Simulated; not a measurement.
**What do other settings change for CsCl-type CsBr, size series (150 atoms)?**

The cell holds 150 atoms: 75 Cs and 75 Br. Cell: a = 21.450 Å, b = 21.450 Å, c = 12.870 Å, α = 90.0°, β = 90.0°, γ = 90.0°. It derives from CsBr (CsCl-type), repeated 5×5×3. CsCl-type CsBr (a = 4.29 Å), 5 x 5 x 3 conventional cells; ideal positions.

Geometry: as built.

Reference run: Kohn-Sham DFT, PBE, PAW (set soft_2), plane waves, cutoff 420 eV, Γ point, fixed occupations.

```
r.m.s. force component                           : 0 eV/Å
pressure                                         : 1.022 GPa
gap (highest filled to lowest empty level) : 4.516 eV
SCF cycles                                       : 7
time                                             : 2.8 min on 8 threads of Arm Neoverse V2, shared host
```

**Question.** The same geometry is run again with each of these changes. How far do the results move, and how long does each run take?
- dispersion D3(BJ)+ATM
- cutoff 350 eV
- functional PBEsol
- functional RPBE

Differences are against the plane-wave reference (Kohn-Sham DFT, PBE, PAW (set soft_2), plane waves), whose r.m.s. force component is 0 eV/Å. Energies are set beside the reference only for runs with its functional, potentials and electron count. The program adds a Pulay correction for the finite basis to its stress, so pressure follows the cutoff otherwise than in a code without one. Times are for 8 threads of Arm Neoverse V2, shared host. The reference's time includes ELF and grids, which some other runs skip.

```tsv
run	Δ force, r.m.s. (meV/Å)	Δ energy (meV/atom)	Δ pressure (GPa)	Δ gap (eV)	cycles	time	host memory (GiB)
reference	-	-	-	-	7	2.8 min	8.8
dispersion D3(BJ)+ATM	0	-	-0.781	0	7	2.7 min	8.8
cutoff 350 eV	0	0.798	-1.0e-4	5.0e-4	7	1.7 min	7.0
functional PBEsol	0	-	-1.49	-0.193	7	2.4 min	8.8
functional RPBE	0	-	1.59	0.301	7	2.6 min	8.8
```

Among the changes of functional, dispersion, potentials or spin set against this reference, dispersion D3(BJ)+ATM moves the forces most, by 0 meV/Å r.m.s. The setting cutoff 350 eV changes forces by 0 meV/Å r.m.s. 

[Logs are printed without paths, hosts, clocks, repeated set-up lines and the standing remarks that a program may print on its own settings, such as how far it seeks lower states.]

[Hosts, paths, dates, database ids (printed as entryN), source tags and the programs' standing remarks are cut or masked in the printed files.]
